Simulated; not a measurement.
# 1T-BiSeBr monolayer in a perpendicular field

Wanted: the out-of-plane response of the 1T-BiSeBr monolayer. A positive field points along +c.

Calculated with an electronic-structure code; plane-wave DFT, PBE-D3(BJ), built-in PAW.

**1. Set-up**

The cell holds 3 atoms: 1 Br, 1 Bi and 1 Se. Cell: a = 4.220 Å, b = 4.220 Å, c = 37.005 Å, α = 90.0°, β = 90.0°, γ = 120.0°. Vacuum lies along c.

Coordinates:

```cif
data_structure
_symmetry_space_group_name_H-M 'P 1'
_symmetry_Int_Tables_number 1
_cell_length_a 4.2200
_cell_length_b 4.2200
_cell_length_c 37.0051
_cell_angle_alpha 90.000
_cell_angle_beta 90.000
_cell_angle_gamma 120.000
_cell_volume 570.71
loop_
_atom_site_label
_atom_site_type_symbol
_atom_site_fract_x
_atom_site_fract_y
_atom_site_fract_z
_atom_site_occupancy
Br1 Br 0.66667 0.33333 0.45940 1
Bi2 Bi 0.00000 0.00000 0.50172 1
Se3 Se 0.33333 0.66667 0.54060 1
```

**2. Relaxing the slab**

The starting cell is a guess, so the in-plane lattice and the atoms are relaxed first, with the slab cut off from its images along the normal.

input.yaml

```yaml
crystal:
  lattice:
    - [4.22, 0.0, 0.0]
    - [-2.11, 3.654627204, 0.0]
    - [0.0, 0.0, 37.0051279199]
  atoms:
    - { symbol: Br, position: [0.6666666667, 0.3333333333, 0.4593957907] }
    - { symbol: Bi, position: [0.0, 0.0, 0.501722816] }
    - { symbol: Se, position: [0.3333333333, 0.6666666667, 0.5406042093] }
  periodic: [true, true, false]
kpoints:
  mp_grid: { grid: [12, 12, 1] }
hamiltonian:
  xc: pbe
  dispersion: d3bj
scf:
  occupations: { method: fermi_dirac, width: 0.05 }
  convergence: { dr2_threshold: 1.0e-09 }
relax:
  f_tol: 0.004
  max_steps: 90
  cell: {}
output:
  write_potential: true
  write_density: true
  volumetric_format: npy
```

Run with:

```
$ dft run input.yaml --threads 2 --pin off --max-ram 3072MiB --backend cpu --events-out ev --progress --plain --runs-dir out
```

Planned after this: atoms held, field 0, start network; atoms held, field 0.1 V/Å; atoms held, field -0.1 V/Å; response, atoms held. Settings of the main run: cutoff 420 eV, 12×12×1 k-mesh, smearing width 0.02585 eV, 1 layers, stack 1T-BiSeBr monolayer, PAW set soft 2.

Before running: what should come out for the gap without field and step between the vacuum levels?

The induced dipole equals that of a perfect conductor 5.30 Å thick, while the outer atoms lie 3.50 Å apart; an out-of-plane ε follows only once a thickness t is chosen, by 1 − 1/ε = 5.30 Å / t. The two faces differ: the vacuum level above lies 0.36 eV lower than the one below. The gap stays within 0.01 eV of 1.65 eV over the fields run, up to 0.1 V/Å in size.

* gap without field: 1.65 eV
* ionisation energy, upper face: 6.15 eV
* electron affinity, upper face: 4.49 eV
* step between the vacuum levels: -0.360 eV
* equivalent conductor thickness, atoms held: 5.30 Å

Semilocal functionals give gaps that are too small, and excitons are not included. Spin-orbit coupling is left out, which matters for the bands of elements this heavy.

Measured cost of this study's runs, whether or not they are used above (PBE-D3(BJ), BiSeBr, 3 atoms, k-mesh 12×12×1, cutoff 420 eV), all on 2 threads of Intel Xeon at 2.50GHz (Skylake/Cascade Lake), shared host:

| run | runs | wall time |
| --- | --- | --- |
| cell relaxation | 1 | 3.5 min |
| SCF, bands and DOS | 1 | 28 s |
| SCF and bands | 2 | 28 s each |

[Logs are printed without paths, hosts, clocks, repeated set-up lines and the standing remarks that a program may print on its own settings, such as how far it seeks lower states.]

[Hosts, paths, dates, database ids (printed as entryN), source tags and the programs' standing remarks are cut or masked in the printed files.]

[Maps of the electrostatic potential energy from the program leave out the sawtooth potential of an applied field or a dipole correction, so their vacuum need not be flat; planar profiles and work functions include it.]
